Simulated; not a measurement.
# Simulated STM of Fe monolayer on Ni(111), started ferromagnetic, part 3 of 4

What would an STM show on Fe monolayer on Ni(111), started ferromagnetic at several biases?

Plane-wave DFT, PBE, built-in PAW (the session's first sound run).

So far, work function, upper face (eV): step 2 (relaxation) 5.02.

### 3. Images and spectra (continued)

Level of this step: plane-wave DFT, PBE, built-in PAW; Tersoff-Hamann images.

Band density in the ca plane at fractional y = 0.000, with atoms of Ni and Fe within 0.2 Å of it.

Ten steps, logarithmic in the rise over the least value, from '0' (0.0 Å⁻³) to '9' (1.1 Å⁻³), each cell a mean:
```
00000037862000000000001378532100000000000000
11110013431011110011100144321100000000000000
12221001100012210012210112221100000000000000
12221001100012210012210112221100000000000000
11110013431011110011100245321100000000000000
00000037862000000000001378532100000000000000
00000138973000000000001478632100000000000000
01110025652001100000000256422100000000000000
11221002210012210012100123321100000000000000
12331000000023210012210012221100000000000000
11221002210012210012100123321100000000000000
01110025652001100000000256422100000000000000
00000138973000000000001488632100000000000000
```
Columns run along c (16.0 Å, from fractional 0.30 to 0.94 of the cell), rows up along a (5.0 Å). Atoms in or near the plane, at fractional coordinates: Ni at (0.42, 0.00), Ni at (0.42, 0.50), Fe at (0.66, 0.00), Fe at (0.66, 0.50).

Band density in the ca plane at fractional y = 0.000, with atoms of Ni and Fe within 0.2 Å of it.

Ten steps, logarithmic in the rise over the least value, from '0' (0.0 Å⁻³) to '9' (5.7 Å⁻³), each cell a mean:
```
00000037862000000000001367521000000000000000
11111013431011110011100134321000000000000000
12221000100023210022210011111000000000000000
12221001100023210022210012211000000000000000
11111013431011110011100134321000000000000000
00000037862000000000001367521000000000000000
00000038973000000000001378621000000000000000
01110025652001100001000256421000000000000000
12221002210012210012210122211000000000000000
12332000000023210023210011111000000000000000
12221002210012210012210122211000000000000000
01110025652000100001000256421000000000000000
00000038973000000000001478621000000000000000
```
Columns run along c (16.0 Å, from fractional 0.30 to 0.94 of the cell), rows up along a (5.0 Å). Atoms in or near the plane, at fractional coordinates: Ni at (0.42, 0.00), Ni at (0.42, 0.50), Fe at (0.66, 0.00), Fe at (0.66, 0.50).

By hand: a state at energy E under a flat barrier decays with κ = 0.512 √(barrier in eV) Å⁻¹. For the window at +0.3 V the mean barrier is 5.05 − (+0.15) = 4.90 eV, so κ = 1.13 Å⁻¹ for states at the zone centre; the fit gives 1.15 Å⁻¹. The two agree.

Over the biases and setpoints the corrugation runs from 0.0011 to 0.032 Å.

### 4. Another functional: hamiltonian.xc = "lda"

This step: plane-wave DFT, LDA, built-in PAW; Tersoff-Hamann images, but for the change named below.

The geometry is kept and the functional is LDA; other changes against the main runs: but for the change named below files.

Input file input.yaml:

```yaml
crystal:
  lattice:
    - [4.9780317395, 0.0, 0.0]
    - [1.2445079349, 2.1555509736, 0.0]
    - [0.0, 0.0, 25.1290917902]
  atoms:
    - { symbol: Ni, position: [0.33333333, 0.66666667, 0.3382533707], spin: 0.7 }
    - { symbol: Ni, position: [0.83333333, 0.66666667, 0.3382533707], spin: 0.7 }
    - { symbol: Ni, position: [0.0, 0.0, 0.4191266853], spin: 0.7 }
    - { symbol: Ni, position: [0.5, 0.0, 0.4191266853], spin: 0.7 }
    - { symbol: Ni, position: [0.1662690773, 0.3341450094, 0.4998622336], spin: 0.7 }
    - { symbol: Ni, position: [0.6662690773, 0.3341450094, 0.4998622336], spin: 0.7 }
    - { symbol: Ni, position: [0.3327126232, 0.6679648373, 0.5818147401], spin: 0.7 }
    - { symbol: Ni, position: [0.8327126232, 0.6679648373, 0.5818147401], spin: 0.7 }
    - { symbol: Fe, position: [-0.0005268959, 0.0011491111, 0.6629431216], spin: 3.0 }
    - { symbol: Fe, position: [0.4994731041, 0.0011491111, 0.6629431216], spin: 3.0 }
magnetization:
  spin_polarized: true
kpoints:
  mp_grid: { grid: [18, 30, 1] }
hamiltonian:
  xc: lda
scf:
  occupations: { method: fermi_dirac, width: 0.05 }
  convergence: { dr2_threshold: 1.0e-09 }
  n_extra_bands: 22
efield:
  axis: 3
  dipole_correction: true
  ramp_position: 0.97
  ramp_width: 0.06
output:
  band_densities: [{ e_range: [-1.0, 0] }, { e_range: [0, 1.0] }]
  write_potential: true
  write_density: true
  volumetric_format: npy
```

On the command line:

```sh
> dft run input.yaml --threads 4 --pin off --max-ram 12288MiB --backend cpu --events-out ev --progress --plain --runs-dir out
```

Numbers of over 12 decimals in the logs are rounded to 6 here.

Output:

```text
[...]
Crystal: 10 atoms, lattice volume = 269.645 Å³
Basis set: ecut = 420 eV, 5193 PW (Γ)
Bands: 110, of which v1, the nominal top of the filled ones, is band 88 counted from 1 (87 counted from 0)
Symmetry: 2 space group operations
k-points: 272 of 540 (time reversal used)
[...]
Starting moments: Σ|m| = 11.6 μB on 10 of 10 sites
[...]
SCF iter   1: F=—  HF=-55016.208178 eV  |F-HF|=—  |Δ(HF+E_count)|=         —  Δρ=5.33e-2 (↑3.07e-2 ↓5.33e-2)  dr2=1.10e1  dr2_m=2.64e0  M=11.471 μB ∫|m|=11.864 μB  β_m=1.00  ethr=3.10e-3  p=0.000 e·Å  D=1.55e-6 V/Å  ΔV_dip=-0.00 eV  dr2_dipole=7.32e-1  V_vac-E_F(+/−)=7.60/7.60 eV  ⟨swp⟩=9.2  Hψ=287770  notcnv=0  defer=1588
[...]
SCF iter  32: F=-55022.722114 eV  HF=-55022.722114 eV  |F-HF|=8.73e-11  |Δ(HF+E_count)|=   6.25e-8  Δρ=5.05e-8 (↑8.76e-9 ↓5.05e-8)  dr2=1.65e-11  dr2_m=1.38e-12  M=10.119 μB ∫|m|=10.857 μB  ethr=1.00e-12  p=0.000 e·Å  D=3.34e-4 V/Å  ΔV_dip=-0.01 eV  dr2_dipole=6.05e-12  V_vac-E_F(+/−)=5.45/5.46 eV  ⟨swp⟩=3.0  Hψ=161341  notcnv=0
SCF 1 converged in 32 iterations: F = -55022.722114 eV  dr2 = 1.65e-11
[...]
SCF converged after 32 iterations
Magnetization: 10.1187 μB (93.0593 up, 82.9407 down)
Absolute magnetization: 10.8623 μB (∫|ρ↑−ρ↓|, with the PAW one-centre terms)
[...]
Per-site moments (μB) at R_I (Å): [(0.690464, 1.026719), (0.690464, 1.026719), (0.697901, 1.025136), (0.697901, 1.025136), (0.617575, 1.025136), (0.617575, 1.025136), (0.718455, 1.026719), (0.718455, 1.026719), (2.437821, 1.026719), (2.437821, 1.026719)]
Free energy (F): -55022.722114 eV
[...]
Internal energy: -55022.574890 eV  (E = F + TS)
E sigma→0 (E₀):  -55022.648502 eV
Entropy (-TS):   -0.147224 eV (-14.722 meV/atom)
Fermi energy:    4.091329 eV
Dipole field:    D = 0.000331 V/Å  (p = 0.000493 e·Å, saw-weighted, corrected)
Work function:   Φ+ = 5.4491 eV   Φ− = 5.4574 eV
[...]
--- Band table (eV; the first three rows and the last of 544) ---
  k-point 0 ↑: bands = [... 84 lower, 3.4071, 3.4803, 3.5200, 3.5386, 3.5391, 3.5397, 3.5469, 3.5509, ... 18 higher]
  k-point 1 ↑: bands = [... 84 lower, 3.3858, 3.4070, 3.4433, 3.5027, 3.5239, 3.5398, 3.5458, 3.6293, ... 18 higher]
  k-point 2 ↑: bands = [... 84 lower, 3.2899, 3.3599, 3.4068, 3.4257, 3.4692, 3.4971, 3.5419, 3.5724, ... 18 higher]
  k-point 271 ↓: bands = [... 84 lower, 4.5065, 4.5065, 4.8928, 4.8928, 5.1688, 5.1688, 5.7936, 5.7936, ... 18 higher]
--- Band densities, each state counted as filled ---
  window                                       electrons  max residual (eV)  cut levels
  e_range: [-1, 0]                 11.290741 + 12.635185             3.1e-6           0
  e_range: [0, 1]                    1.738889 + 7.809259             4.9e-4           0
```

Elapsed: 28 min, on 4 threads of Arm Neoverse V2, shared host; peak memory 9 GiB; 1.8 h of CPU time.

Numbers from this step:

```yaml
energy_at_zero_smearing: -55022.6485 eV
total_moment: 10.12 μB
work_function_upper_face: 5.449 eV
dipole_along_the_normal: 4.93e-4 e·Å
decay_constant_at_minus_1_v: 1.241 Å⁻¹
decay_constant_at_plus_1_v: 1.195 Å⁻¹
```

Tip height over the top atom over a1 and a2. Constant current at the density 6.256e-04 e/Å^3, sample bias -1 V.

Values in Å, 12 rows by 16 columns, each cell a mean:
```
2.9970 2.9972 2.9987 3.0004 3.0012 3.0011 2.9997 2.9976 2.9970 2.9972 2.9987 3.0004 3.0012 3.0011 2.9997 2.9976
2.9976 2.9972 2.9987 3.0004 3.0016 3.0018 3.0009 2.9989 2.9976 2.9972 2.9987 3.0004 3.0016 3.0018 3.0009 2.9989
2.9983 2.9981 2.9989 3.0004 3.0021 3.0030 3.0017 3.0004 2.9983 2.9981 2.9989 3.0004 3.0021 3.0030 3.0017 3.0004
2.9996 2.9987 2.9993 3.0004 3.0021 3.0030 3.0027 3.0012 2.9996 2.9987 2.9993 3.0004 3.0021 3.0030 3.0027 3.0012
3.0009 3.0000 3.0000 3.0004 3.0016 3.0027 3.0030 3.0021 3.0009 3.0000 3.0000 3.0004 3.0016 3.0027 3.0030 3.0021
3.0010 3.0005 3.0000 3.0004 3.0016 3.0022 3.0023 3.0020 3.0010 3.0005 3.0000 3.0004 3.0016 3.0022 3.0023 3.0020
3.0010 3.0008 3.0000 3.0003 3.0009 3.0010 3.0015 3.0011 3.0010 3.0008 3.0000 3.0003 3.0009 3.0010 3.0015 3.0011
3.0003 3.0003 3.0000 3.0000 3.0002 3.0003 3.0003 3.0003 3.0003 3.0003 3.0000 3.0000 3.0002 3.0003 3.0003 3.0003
2.9988 2.9997 3.0000 3.0000 3.0000 2.9993 2.9987 2.9987 2.9988 2.9997 3.0000 3.0000 3.0000 2.9993 2.9987 2.9987
2.9980 2.9987 3.0000 3.0000 3.0000 2.9993 2.9982 2.9974 2.9980 2.9987 3.0000 3.0000 3.0000 2.9993 2.9982 2.9974
2.9971 2.9980 2.9993 3.0004 3.0006 2.9994 2.9982 2.9971 2.9971 2.9980 2.9993 3.0004 3.0006 2.9994 2.9982 2.9971
2.9964 2.9973 2.9989 3.0004 3.0010 3.0001 2.9984 2.9971 2.9964 2.9973 2.9989 3.0004 3.0010 3.0001 2.9984 2.9971
```
Columns: a1 from 0 to 0.944; rows upwards: a2 from 0 to 0.944.

Tip height over the top atom over a1 and a2. Constant current at the density 4.814e-04 e/Å^3, sample bias -1 V, tip polarisation 0.4 along the up spin.

Ten even steps from '0' (2.9960 Å) to '9' (3.0060 Å):
```
997532359997532359
998532358998532358
897532345897532345
777532235777532235
555532234555532234
455432223455432223
333332222333332222
222222222222222222
200022332200022332
200002333200002333
300002444300002444
420002455420002455
530002457530002457
752002578752002578
853002579853002579
975202589975202589
995322479995322479
997422479997422479
```
Columns: a1 from 0 to 0.944; rows upwards: a2 from 0 to 0.944.

Tip height over the top atom over a1 and a2. Constant current at the density 4.761e-04 e/Å^3, sample bias +1 V.

Ten even steps from '0' (2.990 Å) to '9' (3.016 Å):
```
996411358996411358
887421247887421247
786420136786420136
676420024676420024
565420013565420013
355320002355320002
233310001233310001
122211001122211001
111111111111111111
111111222111111222
211112333211112333
321112344321112344
531113456531113456
653113567653113567
863113578863113578
875212578875212578
985312479985312479
986311368986311368
```
Columns: a1 from 0 to 0.944; rows upwards: a2 from 0 to 0.944.

Tip height over the top atom over a1 and a2. Constant current at the density 4.680e-04 e/Å^3, sample bias +1 V, tip polarisation 0.4 along the up spin.

Ten even steps from '_' (2.993 Å) to '@' (3.014 Å):
```
@@@@**--..__::++%%@@@@**--..__::++%%
%%%%##==..__..==##%%%%##==..__..==##
##%%**==..____::++##%%**==..____::++
**##**==..____..==**##**==..____..==
==++++--..______::==++++--..______::
--====--..______..--====--..______..
..::::::..________..::::::..________
..........________..........________
____________________________________
..________..........________........
::________..::--::::________..::--::
--..______..--====--..______..--====
==::______..--++++==::______..--++++
**==..____..==**##**==..____..==**##
##++--____..==##%%##++--____..==##%%
@@##==..__..==##@@@@##==..__..==##@@
@@%%++::__..--**@@@@%%++::__..--**@@
@@%%**--....--**@@@@%%**--....--**@@
```
Columns: a1 from 0 to 0.944; rows upwards: a2 from 0 to 0.944.

Site moment by atom:

| atom | site moment (μB) |
| --- | --- |
| Ni1 | 0.69 |
| Ni2 | 0.69 |
| Ni3 | 0.70 |
| Ni4 | 0.70 |
| Ni5 | 0.62 |
| Ni6 | 0.62 |
| Ni7 | 0.72 |
| Ni8 | 0.72 |
| Fe9 | 2.44 |
| Fe10 | 2.44 |

The work function comes to 5.45 eV, +0.40 eV from the first level.

### 5. Another functional: hamiltonian.xc = "r2scan"

This step: plane-wave DFT, r2SCAN, built-in PAW; Tersoff-Hamann images, but for the change named below.

The geometry is kept and the functional is r2SCAN; other changes against the main runs: but for the change named below files and cutoff 420 → 500.

input.yaml, as its differences from that of step 4:

```diff
@@ -21,3 +21,3 @@
 hamiltonian:
-  xc: lda
+  xc: r2scan
 scf:
```

Output:

```text
[...]
Crystal: 10 atoms, lattice volume = 269.645 Å³
Basis set: ecut = 500 eV, 6857 PW (Γ), exchange–correlation on 160×80×768 points (64 copies of the dense FFT grid, shifted against one another)
Bands: 110, of which v1, the nominal top of the filled ones, is band 88 counted from 1 (87 counted from 0)
Symmetry: 2 space group operations
k-points: 272 of 540 (time reversal used)
[...]
Starting moments: Σ|m| = 11.6 μB on 10 of 10 sites
[...]
SCF iter   1: F=—  HF=-55720.850271 eV  |F-HF|=—  |Δ(HF+E_count)|=         —  Δρ=3.78e-2 (↑1.76e-2 ↓3.78e-2)  dr2=8.76e0  dr2_τ=5.90e-2  dr2_m=1.48e0  M=12.328 μB ∫|m|=12.873 μB  β_m=1.00  ethr=3.10e-3  p=-0.000 e·Å  D=-6.99e-7 V/Å  ΔV_dip=0.00 eV  dr2_dipole=1.85e-1  V_vac-E_F(+/−)=7.61/7.61 eV  ⟨swp⟩=9.2  Hψ=292323  notcnv=0  defer=1360
[...]
SCF iter  41: F=-55730.944126 eV  HF=-55730.944126 eV  |F-HF|=5.82e-11  |Δ(HF+E_count)|=  2.18e-11  Δρ=1.65e-7 (↑4.37e-8 ↓1.65e-7)  dr2=2.58e-10  dr2_τ=1.85e-13  dr2_m=1.22e-11  M=11.876 μB ∫|m|=13.912 μB  ethr=1.00e-12  p=0.000 e·Å  D=2.01e-4 V/Å  ΔV_dip=-0.01 eV  dr2_dipole=3.47e-11  V_vac-E_F(+/−)=4.80/4.80 eV  ⟨swp⟩=4.9  Hψ=153099  notcnv=0
SCF 1 converged in 41 iterations: F = -55730.944126 eV  dr2 = 2.58e-10
[...]
this state was not tested for a lower state beside it, because the mixer in use, unlike msr1, does not test its closes by its own steps (another_mixer; see scf.mixing.algorithm and scf.lower_state_search)
SCF converged after 41 iterations
an eigenvalue changed by more than its tolerance at an iteration that met the thresholds in force, so the SCF went on 2 times, its first undamped step at iteration 38: the last check found none over its tolerance
Magnetization: 11.8756 μB (93.9378 up, 82.0622 down)
Absolute magnetization: 13.9210 μB (∫|ρ↑−ρ↓|, with the PAW one-centre terms)
[...]
Per-site moments (μB) at R_I (Å): [(0.868673, 1.026719), (0.868673, 1.026719), (0.898766, 1.025136), (0.898766, 1.025136), (0.782588, 1.025136), (0.782588, 1.025136), (0.789948, 1.026719), (0.789948, 1.026719), (2.960671, 1.026719), (2.960671, 1.026719)]
Free energy (F): -55730.944126 eV
[...]
Internal energy: -55730.873618 eV  (E = F + TS)
E sigma→0 (E₀):  -55730.908872 eV
Entropy (-TS):   -0.070508 eV (-7.051 meV/atom)
Fermi energy:    4.676102 eV
Dipole field:    D = 0.000194 V/Å  (p = 0.000289 e·Å, saw-weighted, corrected)
Work function:   Φ+ = 4.7965 eV   Φ− = 4.8014 eV
[...]
--- Band table (eV; the first three rows and the last of 544) ---
  k-point 0 ↑: bands = [... 84 lower, 3.3531, 3.3537, 3.3871, 3.4982, 3.4998, 3.5233, 3.5738, 3.6620, ... 18 higher]
  k-point 1 ↑: bands = [... 84 lower, 3.3369, 3.3522, 3.3531, 3.4198, 3.4991, 3.4996, 3.5240, 3.6260, ... 18 higher]
  k-point 2 ↑: bands = [... 84 lower, 3.2113, 3.2909, 3.3526, 3.3814, 3.4127, 3.4755, 3.5013, 3.5212, ... 18 higher]
  k-point 271 ↓: bands = [... 84 lower, 5.3137, 5.3137, 5.7916, 5.7916, 6.1299, 6.1299, 6.3891, 6.3891, ... 18 higher]
--- Band densities, each state counted as filled ---
  window                                       electrons  max residual (eV)  cut levels
  e_range: [-1, 0]                  1.570370 + 10.312963             2.8e-6           0
  e_range: [0, 1]                    1.416667 + 7.692593             5.0e-4           0
```

Run time: 62 min. Hardware: 4 threads; peak memory 10 GiB.

This step gave:

| Item | Value |
| --- | --- |
| energy at zero smearing | -55730.9089 eV |
| total moment | 11.88 μB |
| work function, upper face | 4.797 eV |
| dipole along the normal | 2.89e-4 e·Å |
| decay constant at -1 V | 1.250 Å⁻¹ |
| decay constant at +1 V | 1.120 Å⁻¹ |

Tip height over the top atom over a1 and a2. Constant current at the density 3.464e-04 e/Å^3, sample bias -1 V.

Ten even steps from '0' (2.958 Å) to '9' (3.020 Å):
```
00257886410025788641
00257887520025788752
11257998631125799863
32357999753235799975
43457999864345799986
54457999975445799997
76567999987656799998
87678999988767899998
88778899998877889999
88888889988888888998
88898888888889888888
88999887778899988777
78899876667889987666
57899875555789987555
46799875434679987543
34689864323468986432
13578874211357887421
02478874200247887420
01468875200146887520
00358885300035888530
```
Columns: a1 from 0 to 0.95; rows upwards: a2 from 0 to 0.95.

Tip height over the top atom over a1 and a2. Constant current at the density 3.585e-04 e/Å^3, sample bias -1 V, tip polarisation 0.4 along the up spin.

Ten even steps from '_' (2.980 Å) to '@' (3.011 Å):
```
____::++##%%%%**--..____::++##%%%%**--..
____::==##%%%%##==::____::==##%%%%##==::
....::==##%%@@%%**--....::==##%%@@%%**--
::::--==##@@@@@@##==::::--==##@@@@@@##==
==----++##@@@@@@%%**==----++##@@@@@@%%**
++====++##@@@@@@%%##++====++##@@@@@@%%##
**++++**##%%@@@@@@%%**++++**##%%@@@@@@%%
##******##%%@@@@@@%%##******##%%@@@@@@%%
%%######%%%%@@@@@@@@%%######%%%%@@@@@@@@
%%%%%%%%%%%%%%@@%%%%%%%%%%%%%%%%%%@@%%%%
%%%%%%%%%%%%%%%%%%%%%%%%%%%%%%%%%%%%%%%%
##%%%%%%%%%%##########%%%%%%%%%%########
**##%%@@%%%%##********##%%@@%%%%##******
++**%%%%%%%%**++====++**%%%%%%%%**++====
==++##%%%%%%**++----==++##%%%%%%**++----
::==**%%%%%%**==::::::==**%%%%%%**==::::
..--++##%%%%**==::....--++##%%%%**==::..
__::==**%%%%**==::____::==**%%%%**==::__
__..--**%%%%##++::____..--**%%%%##++::__
____::++##%%##++::______::++##%%##++::__
```
Columns: a1 from 0 to 0.95; rows upwards: a2 from 0 to 0.95.

Tip height over the top atom over a1 and a2. Constant current at the density 8.975e-04 e/Å^3, sample bias +1 V.

Ten even steps from '0' (2.995 Å) to '9' (3.007 Å):
```
99853224699985322469
99854224589985422458
89854223478985422347
78754212457875421245
66654212346665421234
45543211244554321124
44443211234444321123
33332211223333221122
22222222222222222222
21111122222111112222
21000123332100012333
31000124443100012444
42000134444200013444
43100134554310013455
64200134676420013467
75310135787531013578
86420135798642013579
98531135899853113589
99642134799964213479
99742124799974212479
```
Columns: a1 from 0 to 0.95; rows upwards: a2 from 0 to 0.95.

Tip height over the top atom over a1 and a2. Constant current at the density 7.790e-04 e/Å^3, sample bias +1 V, tip polarisation 0.4 along the up spin.

Ten even steps from '_' (2.995 Å) to '@' (3.008 Å):
```
@@@@##++--..::--**%%@@@@##++--..::--**%%
@@@@##++--::::--++##@@@@##++--::::--++##
%%%%##++--::..--==**%%%%##++--::..--==**
**##**++--::..::--++**##**++--::..::--++
******++--::....--==******++--::....--==
==++++==--::....::--==++++==--::....::--
----------::......::----------::......::
::------::::......::::------::::......::
::::::::::........::::::::::::........::
............::::::::............::::::::
::..______..::----::::..______..::----::
::..______..::------::..______..::------
--::______..----====--::______..----====
==--..____..--==++++==--..____..--==++++
**--::____..--++******--::____..--++****
**++--..__..--++**##**++--..__..--++**##
%%**--::__..--++##%%%%**--::__..--++##%%
@@##++--....--++##@@@@##++--....--++##@@
@@%%**--::..--++##@@@@%%**--::..--++##@@
@@@@**==::..::==**@@@@@@**==::..::==**@@
```
Columns: a1 from 0 to 0.95; rows upwards: a2 from 0 to 0.95.

Site moment by atom:

| atom | site moment (μB) |
| --- | --- |
| Ni1 | 0.87 |
| Ni2 | 0.87 |
| Ni3 | 0.90 |
| Ni4 | 0.90 |
| Ni5 | 0.78 |
| Ni6 | 0.78 |
| Ni7 | 0.79 |
| Ni8 | 0.79 |
| Fe9 | 2.96 |
| Fe10 | 2.96 |

The work function comes to 4.80 eV, -0.25 eV from the first level.

(Part 3 of 4 ends here.)

[Logs are printed without paths, hosts, clocks, repeated set-up lines and the standing remarks that a program may print on its own settings, such as how far it seeks lower states.]

[Hosts, paths, dates, database ids (printed as entryN), source tags and the programs' standing remarks are cut or masked in the printed files.]
